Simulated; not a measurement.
# 3-layer alpha-Ga2Se3 ferroelectric layer (AB) in a perpendicular field, part 2 of 3

Aim: how the 3-layer alpha-Ga2Se3 ferroelectric layer (AB) screens a field along its normal, and what the field does to its bands. A positive field points along +c.

Plane-wave DFT, PBE-D3(BJ), built-in PAW (set soft_1); PAW set soft_1.

So far. Step 2 (Relaxation): The lattice constant a goes from 3.840 to 3.791 Å.

### Step 3. Single point, field 0

A sawtooth potential applies the field, turning back in the middle of the vacuum. With the dipole correction the typed value is the field outside the slab. The induced dipole is small, so the SCF threshold is tight.

The cell differs from the one that the last finished run ended in (c 82.810 → 43.137 Å).

File input.yaml:

```yaml
crystal:
  lattice:
    - [3.7907772239, 0.0, 0.0]
    - [-1.8953886119, 3.2829093759, 0.0]
    - [0.0, 0.0, 43.1365890692]
  atoms:
    - { symbol: Se, position: [0.0, 0.0, 0.208639584] }
    - { symbol: Ga, position: [0.3333333333, 0.6666666667, 0.2353151462] }
    - { symbol: Se, position: [0.3333333333, 0.6666666667, 0.2896919642] }
    - { symbol: Ga, position: [0.6666666667, 0.3333333333, 0.3262933692] }
    - { symbol: Se, position: [0.0, 0.0, 0.3555037533] }
    - { symbol: Se, position: [0.6666666667, 0.3333333333, 0.4276430917] }
    - { symbol: Ga, position: [0.0, 0.0, 0.4540832151] }
    - { symbol: Se, position: [0.0, 0.0, 0.508588408] }
    - { symbol: Ga, position: [0.3333333333, 0.6666666667, 0.5449964371] }
    - { symbol: Se, position: [0.6666666667, 0.3333333333, 0.5742684864] }
    - { symbol: Se, position: [0.0, 0.0, 0.644337079] }
    - { symbol: Ga, position: [0.3333333333, 0.6666666667, 0.670776526] }
    - { symbol: Se, position: [0.3333333333, 0.6666666667, 0.7252982692] }
    - { symbol: Ga, position: [0.6666666667, 0.3333333333, 0.7620940028] }
    - { symbol: Se, position: [0.0, 0.0, 0.791360416] }
kpoints:
  mp_grid: { grid: [12, 12, 1] }
  band_path:
    path: [[0, 0, 0], [0.5, 0, 0], [0.33333333, 0.33333333, 0], [0, 0, 0]]
    npoints: 16
hamiltonian:
  xc: pbe
  dispersion: d3bj
  pseudopotentials: { kind: paw, paw: { folder: soft_1 } }
scf:
  occupations: { method: fermi_dirac, width: 0.02585 }
  convergence: { dr2_threshold: 1.0e-10 }
efield:
  axis: 3
  dipole_correction: true
  ramp_position: 0.97
  ramp_width: 0.06
  amplitude: 0
output:
  dos: { projected: true, e_range: [-6, 5] }
  write_potential: true
  write_density: true
  volumetric_format: npy
  elf: true
```

Started as:

```bash
$ dft run input.yaml --threads 4 --pin off --max-ram 12288MiB --backend cpu --events-out ev --progress --plain --runs-dir out
```

Numbers of over 12 decimals in the logs are rounded to 6 here.

The log of the run:

```text
[...]
Crystal: 15 atoms, lattice volume = 536.825 Å³
Basis set: ecut = 420 eV, 10537 PW (Γ)
Bands: 134, of which v1, the nominal top of the filled ones, is band 111 counted from 1 (110 counted from 0)
Symmetry: 6 space group operations
[...]
k-points: 19 of 144 (time reversal used)
[...]
SCF iter   1: F=—  HF=-71933.282254 eV  |F-HF|=—  |Δ(HF+E_count)|=         —  Δρ=3.06e-2  dr2=6.04e0  ethr=2.72e-3  p=-0.000 e·Å  D=-6.72e-6 V/Å  ΔV_dip=0.00 eV  dr2_dipole=1.18e0  V_vac-E_F(+/−)=5.97/5.97 eV  ⟨swp⟩=1.8  Hψ=12978  notcnv=0
efield: sawtooth ramp at fractional position 0.9700 (set: `efield.ramp_position`, or a place that a band, a saddle search or an elastic batch's reference lends), width 0.0600; the density the first Hamiltonian is built on has a dipole p = -0.000 e·Å; the dipole correction subtracts the counter field D = -6.72e-6 V/Å, which shifts the + side's vacuum level by +0.00 eV against the − side's; the planar-averaged density in the ramp window peaks in size at 1.2e-5 e/Å³
[...]
SCF iter   2: F=—  HF=-71942.547851 eV  |F-HF|=—  |Δ(HF+E_count)|=    9.27e0  Δρ=4.53e-2  dr2=1.51e3  ethr=2.72e-3  p=-0.503 e·Å  D=-1.69e-1 V/Å  ΔV_dip=7.31 eV  dr2_dipole=1.92e3  V_vac-E_F(+/−)=8.56/1.25 eV  ⟨swp⟩=3.3  Hψ=6515  notcnv=0  defer=288  recentre
[...]
SCF iter  26: F=-71931.930308 eV  HF=-71931.930308 eV  |F-HF|=1.16e-10  |Δ(HF+E_count)|=  1.75e-10  Δρ=2.57e-8  dr2=7.68e-12  ethr=1.00e-12  p=-0.152 e·Å  D=-5.11e-2 V/Å  ΔV_dip=2.20 eV  dr2_dipole=9.70e-14  V_vac-E_F(+/−)=5.99/3.79 eV  ⟨swp⟩=1.0  Hψ=4879  notcnv=0
SCF 1 converged in 26 iterations: F = -71931.930308 eV  dr2 = 7.68e-12
[...]
NSCF: frozen V_eff on 49 k-points
efield: sawtooth ramp at fractional position 0.9700 (kept from the solve that this one continues, or follows in the run), width 0.0600; the density the first Hamiltonian is built on has a dipole p = -0.152 e·Å; the dipole correction subtracts the counter field D = -5.11e-2 V/Å, which shifts the + side's vacuum level by +2.20 eV against the − side's; the planar-averaged density in the ramp window peaks in size at 1.2e-5 e/Å³
[...]
SCF converged after 26 iterations
Free energy (F): -71931.930308 eV
[...]
Internal energy: -71931.926785 eV  (E = F + TS)
E sigma→0 (E₀):  -71931.928547 eV
Entropy (-TS):   -0.003523 eV (-0.235 meV/atom)
Fermi energy:    3.485369 eV
Dipole field:    D = -0.051106 V/Å  (p = -0.151615 e·Å, saw-weighted, corrected)
Work function:   Φ+ = 5.9921 eV   Φ− = 3.7875 eV
Levels:          The Fermi level and band energies are counted from a zero that moves with the ramp; work functions are not
[...]
--- Band table (eV; the first three rows and the last of 19) ---
  k-point 0: bands = [... 107 lower, 3.1305, 3.1305, 3.2642, 3.2642, 3.4197, 4.0229, 4.5299, 4.8397, ... 19 higher]
  k-point 1: bands = [... 107 lower, 2.8186, 2.8509, 3.0495, 3.4224, 3.8874, 4.5097, 4.9724, 5.1549, ... 19 higher]
  k-point 2: bands = [... 107 lower, 2.5153, 2.5664, 2.8956, 3.4673, 4.3878, 4.9896, 5.1273, 5.5026, ... 19 higher]
  k-point 18: bands = [... 107 lower, 1.4435, 1.7779, 2.2966, 2.9275, 4.3626, 4.7609, 4.9466, 5.4828, ... 19 higher]
```

It took 2.2 min on 4 threads of AMD EPYC 7R13 (Zen 3), shared host; peak memory 3.4 GiB.

Reading the cycles: dr2 is the Hartree energy of the density residual (eV), the measure of convergence; HF is the Harris–Foulkes estimate of the energy, which meets the free energy F at convergence.

This step gave:

```yaml
energy_at_zero_smearing: -71931.9285 eV
work_function_upper_face: 5.992 eV
work_function_lower_face: 3.788 eV
dipole_along_the_normal: -0.1516 e·Å
step_between_the_vacuum_levels: 2.205 eV
```

The electron's electrostatic potential energy less the Fermi level oscillates, so the rows of the table below give means over windows of 2 Å about each position, cut where the curve ends. Its maxima inside the range that stand out by 2 % of the span (Å: eV): 11.2: -0.591, 16.7: 0.914, 20.7: -0.0179, 26.0: 1.22, 30.1: 0.536. Its minima: 9.6: -2.71, 14.1: -2.26, 19.0: -2.13, 23.6: -1.74, 28.3: -1.58, 32.9: -1.14.

Running mean over a fixed 2.7 Å (it still follows the layers) of the planar mean; the ramp of the sawtooth is left out. Electron's electrostatic potential energy less the Fermi level against z; means over each step:

```
z (Å)  electron's electrostatic potential energy less the Fermi level (eV)
    4                                                                 3.79
    6                                                                 3.65
    8                                                                0.222
   10                                                                -2.02
   12                                                                -1.10
   14                                                                -1.96
   16                                                               -0.105
   18                                                               -0.754
   20                                                               -0.957
   22                                                               -0.855
   24                                                                -1.29
   26                                                                0.739
   28                                                               -0.982
   30                                                               0.0113
   32                                                               -0.620
   34                                                              -9.6e-5
   36                                                                 4.59
   38                                                                 5.98
```

The density of states has structure finer than the step of the table below, so its rows give means over 0.2 eV, whole bins alone (the curve runs from -6 to 1.99 eV). Peaks (eV: height): -4.76: 13.5, -4.65: 15.2, -4.15: 13.3, -3.60: 14.0, -2.25: 14.7, -1.73: 13.3, -1.18: 19.4.

Table of density of states by energy, zero at the Fermi level; means over each step:

```
energy (eV)  density of states (states/eV a cell)
       -5.8                                  1.89
       -5.6                                  1.99
       -5.4                                  4.35
       -5.2                                  6.08
       -5.0                                  4.19
       -4.8                                  8.68
       -4.6                                  8.25
       -4.4                                  6.07
       -4.2                                  9.60
       -4.0                                  9.47
       -3.8                                  9.01
       -3.6                                  11.0
       -3.4                                  10.5
       -3.2                                  9.92
       -3.0                                  10.3
       -2.8                                  11.5
       -2.6                                  9.39
       -2.4                                  9.32
       -2.2                                  11.3
       -2.0                                  8.00
       -1.8                                  9.27
       -1.6                                  9.81
       -1.4                                  7.68
       -1.2                                  10.1
       -1.0                                  7.98
       -0.8                                  4.56
       -0.6                                  6.39
       -0.4                                  3.73
       -0.2                                  2.19
        0.0                                 0.737
        0.2                                  1.03
        0.4                                  1.30
        0.6                                  2.23
        0.8                                  4.77
        1.0                                  5.27
        1.2                                  4.17
        1.4                                  6.98
        1.6                                  7.13
        1.8                                  5.23
```

Projected DOS per atom over height of the atomic layer and energy from the Fermi level. Layers: Se Ga Se Ga Se Se Ga Se Ga Se Se Ga Se Ga Se from below.

Ten even steps from '0' (0.00 states/eV) to '9' (2.26 states/eV), each cell a mean:
```
120102211012122
231113424300011
231211101100000
231320000000000
010110000000000
000000000000101
000000000000705
000000040310506
001010070820419
007061030510214
005061031630313
103063031451423
103144031361313
304147142361111
614237121231211
813134111142312
722123131242422
311114221221211
423124252310000
424221000000000
213110000000000
000000000000011
```
Columns: height of the atomic layer (Å) from 9 to 34.1 (not evenly spaced); rows upwards: energy from the Fermi level (eV) from -5.96 to 1.96.

The electronic bands at the labelled points (eV, zero at the Fermi level):

```
  point  band 108  band 109  band 110  band 111  band 112  band 113  band 114  band 115
      Γ     -0.35     -0.35     -0.22     -0.22     -0.07      0.54      1.04      1.35
halfway     -1.20     -1.05     -0.66     -0.09      0.72      1.25      1.40      1.85
      M     -1.43     -1.07     -0.89     -0.32      0.00      0.45      0.62      1.06
halfway     -1.73     -1.54     -1.13     -0.60      0.71      1.14      1.31      1.76
      K     -2.04     -1.71     -1.19     -0.56      0.88      1.28      1.46      2.00
halfway     -1.36     -1.14     -0.85     -0.68      1.13      1.70      1.85      2.25
      Γ     -0.35     -0.35     -0.22     -0.22     -0.07      0.54      1.04      1.35
```

Valence density in the ca plane at fractional y = 1.000, with atoms of Se and Ga within 0.2 Å of it. It is the smooth field of the valence electrons, not physical close to the nuclei.

Values in e/Å³, 6 rows by 16 columns, each cell a mean:
```
 0  0  0  0  0  0  0  9  1  0  0  0  0  7  3  0
 0  0  0  0  0  0  0  0  0  0  0  0  0  0  0  0
 0  0  0  0  0  0  0  0  0  0  0  0  0  0  0  0
 0  0  0  0  0  0  0  0  0  0  0  0  0  0  0  0
 0  0  0  0  0  0  0  1  0  0  0  0  0  1  1  0
 0  0  0  0  0  0  0 19  1  0  0  0  0 14  6  0
```
Columns run along c (16.0 Å, from fractional 0.04 to 0.41 of the cell), rows up along a (3.8 Å). Atoms in or near the plane, at fractional coordinates: Se at (0.21, 0.00), Se at (0.36, 0.00).

Electrostatic potential energy in the ca plane at fractional y = 1.000, with atoms of Se and Ga within 0.2 Å of it. With pseudopotentials it is smooth inside the atoms' cores, unlike the true potential.

Ten even steps from '0' (-14 eV) to '9' (8 eV), each cell a mean:
```
99999999999999999821870279999999998407822799
99999999999999999860001588999999998620015899
99999999999999999986445778899888888765468999
99999999999999999998877667888777776778889999
99999999999999999999886556888766765678999999
99999999999999999998877667888767766678899999
99999999999999999987666777888888877777789999
99999999999999999973113688999999888741137999
99999999999999999840330488999999998503403899
99999999999999999713992279999999998319941799
```
Columns run along c (16.0 Å, from fractional 0.04 to 0.41 of the cell; values clipped at the 3rd and 97th percentile), rows up along a (3.8 Å). Atoms in or near the plane, at fractional coordinates: Se at (0.21, 0.00), Se at (0.36, 0.00).

ELF in the ca plane at fractional y = 1.000, with atoms of Se and Ga within 0.2 Å of it. It is the smooth field of the valence electrons, not physical close to the nuclei.

Values, 6 rows by 16 columns, each cell a mean:
```
0.00 0.00 0.00 0.00 0.04 0.42 0.84 0.54 0.65 0.14 0.06 0.06 0.37 0.56 0.74 0.33
0.00 0.00 0.00 0.00 0.01 0.17 0.58 0.70 0.56 0.18 0.38 0.41 0.30 0.68 0.65 0.14
0.00 0.00 0.00 0.00 0.00 0.01 0.08 0.23 0.26 0.27 0.64 0.70 0.25 0.27 0.13 0.15
0.00 0.00 0.00 0.00 0.00 0.03 0.20 0.38 0.33 0.25 0.59 0.65 0.26 0.39 0.27 0.13
0.00 0.00 0.00 0.00 0.02 0.26 0.72 0.74 0.63 0.15 0.25 0.27 0.32 0.72 0.75 0.19
0.00 0.00 0.00 0.00 0.04 0.45 0.85 0.40 0.62 0.14 0.03 0.03 0.38 0.44 0.69 0.38
```
Columns run along c (16.0 Å, from fractional 0.04 to 0.41 of the cell), rows up along a (3.8 Å). Atoms in or near the plane, at fractional coordinates: Se at (0.21, 0.00), Se at (0.36, 0.00).

The work function of the upper face is 5.99 eV.

### Step 4. Single point, field 0.1 V/Å

Changes to input.yaml since step 3:

```diff
@@ -38,5 +38,4 @@
   ramp_width: 0.06
-  amplitude: 0
+  amplitude: 0.1
 output:
-  dos: { projected: true, e_range: [-6, 5] }
   write_potential: true
@@ -44,2 +43 @@
   volumetric_format: npy
-  elf: true
```

The log of the run:

```text
[...]
Crystal: 15 atoms, lattice volume = 536.825 Å³
Basis set: ecut = 420 eV, 10537 PW (Γ)
Bands: 134, of which v1, the nominal top of the filled ones, is band 111 counted from 1 (110 counted from 0)
Symmetry: 6 space group operations
[...]
k-points: 19 of 144 (time reversal used)
[...]
k-point 0: bands = [... 107 lower, 3.1410, 3.1410, 3.2724, 3.2724, 3.3980, 4.0199, 4.5366, 4.8404, ... 19 higher]
  k-point 1: bands = [... 107 lower, 2.8276, 2.8577, 3.0585, 3.4312, 3.8639, 4.5082, 4.9746, 5.1595, ... 19 higher]
  k-point 2: bands = [... 107 lower, 2.5236, 2.5816, 2.9015, 3.4761, 4.3667, 4.9920, 5.1184, 5.5118, ... 19 higher]
  k-point 18: bands = [... 107 lower, 1.4556, 1.7737, 2.3025, 2.9441, 4.3523, 4.7557, 4.9368, 5.4941, ... 19 higher]
[key lines of the parts left out:]
SCF converged after 23 iterations
Free energy (F): -71931.924430 eV
Fermi energy:    3.488252 eV
Dipole field:    D = 0.011483 V/Å  (p = 0.034067 e·Å, saw-weighted, corrected)
```

The job ended after 2.2 min (4 threads; peak memory 3 GiB).

The dipole is 0.0341 e·Å, 0.186 e·Å from its value without field.

### Step 5. Atoms held, field -0.1 V/Å

Changes to input.yaml since step 4:

```diff
@@ -38,3 +38,3 @@
   ramp_width: 0.06
-  amplitude: 0.1
+  amplitude: -0.1
 output:
```

The log of the run:

```text
[...]
Crystal: 15 atoms, lattice volume = 536.825 Å³
Basis set: ecut = 420 eV, 10537 PW (Γ)
Bands: 134, of which v1, the nominal top of the filled ones, is band 111 counted from 1 (110 counted from 0)
Symmetry: 6 space group operations
[...]
k-points: 19 of 144 (time reversal used)
[...]
k-point 0: bands = [... 107 lower, 3.1187, 3.1187, 3.2555, 3.2555, 3.4407, 4.0259, 4.5225, 4.8390, ... 19 higher]
  k-point 1: bands = [... 107 lower, 2.8084, 2.8435, 3.0397, 3.4127, 3.9103, 4.5108, 4.9696, 5.1502, ... 19 higher]
  k-point 2: bands = [... 107 lower, 2.5056, 2.5507, 2.8889, 3.4576, 4.4085, 4.9861, 5.1369, 5.4925, ... 19 higher]
  k-point 18: bands = [... 107 lower, 1.4304, 1.7826, 2.2898, 2.9099, 4.3733, 4.7639, 4.9581, 5.4706, ... 19 higher]
[key lines of the parts left out:]
SCF converged after 24 iterations
Free energy (F): -71931.954751 eV
Fermi energy:    3.482418 eV
Dipole field:    D = -0.113675 V/Å  (p = -0.337237 e·Å, saw-weighted, corrected)
```

It took 2.2 min on 4 threads; peak memory 2.9 GiB.

The dipole is -0.337 e·Å, -0.186 e·Å from its value without field.

### Step 6. Single point, field 0.2 V/Å

Changes to input.yaml since step 5:

```diff
@@ -38,3 +38,3 @@
   ramp_width: 0.06
-  amplitude: -0.1
+  amplitude: 0.2
 output:
```

The log of the run:

```text
[...]
Crystal: 15 atoms, lattice volume = 536.825 Å³
Basis set: ecut = 420 eV, 10537 PW (Γ)
Bands: 134, of which v1, the nominal top of the filled ones, is band 111 counted from 1 (110 counted from 0)
Symmetry: 6 space group operations
[...]
k-points: 19 of 144 (time reversal used)
[...]
k-point 0: bands = [... 107 lower, 3.1498, 3.1498, 3.2797, 3.2797, 3.3758, 4.0167, 4.5424, 4.8409, ... 19 higher]
  k-point 1: bands = [... 107 lower, 2.8351, 2.8636, 3.0664, 3.4388, 3.8399, 4.5064, 4.9761, 5.1639, ... 19 higher]
  k-point 2: bands = [... 107 lower, 2.5305, 2.5960, 2.9065, 3.4837, 4.3453, 4.9932, 5.1099, 5.5198, ... 19 higher]
  k-point 18: bands = [... 107 lower, 1.4665, 1.7697, 2.3076, 2.9596, 4.3422, 4.7484, 4.9285, 5.5041, ... 19 higher]
[key lines of the parts left out:]
SCF converged after 27 iterations
Free energy (F): -71931.937128 eV
Fermi energy:    3.490475 eV
Dipole field:    D = 0.074129 V/Å  (p = 0.219917 e·Å, saw-weighted, corrected)
```

Elapsed: 2.5 min, on 4 threads; peak memory 2.9 GiB; 9.5 min of CPU time.

The dipole is 0.220 e·Å, 0.372 e·Å from its value without field.

(Part 2 of 3 ends here.)

[Logs are printed without paths, hosts, clocks, repeated set-up lines and the standing remarks that a program may print on its own settings, such as how far it seeks lower states.]

[Hosts, paths, dates, database ids (printed as entryN), source tags and the programs' standing remarks are cut or masked in the printed files.]

[Maps of the electrostatic potential energy from the program leave out the sawtooth potential of an applied field or a dipole correction, so their vacuum need not be flat; planar profiles and work functions include it.]

[The density of states shown here was stored with 400 of the rows of the run's finer table, so its peaks can read low, often by over a quarter, or be missed, and its means over a window can be off by a tenth or more.]
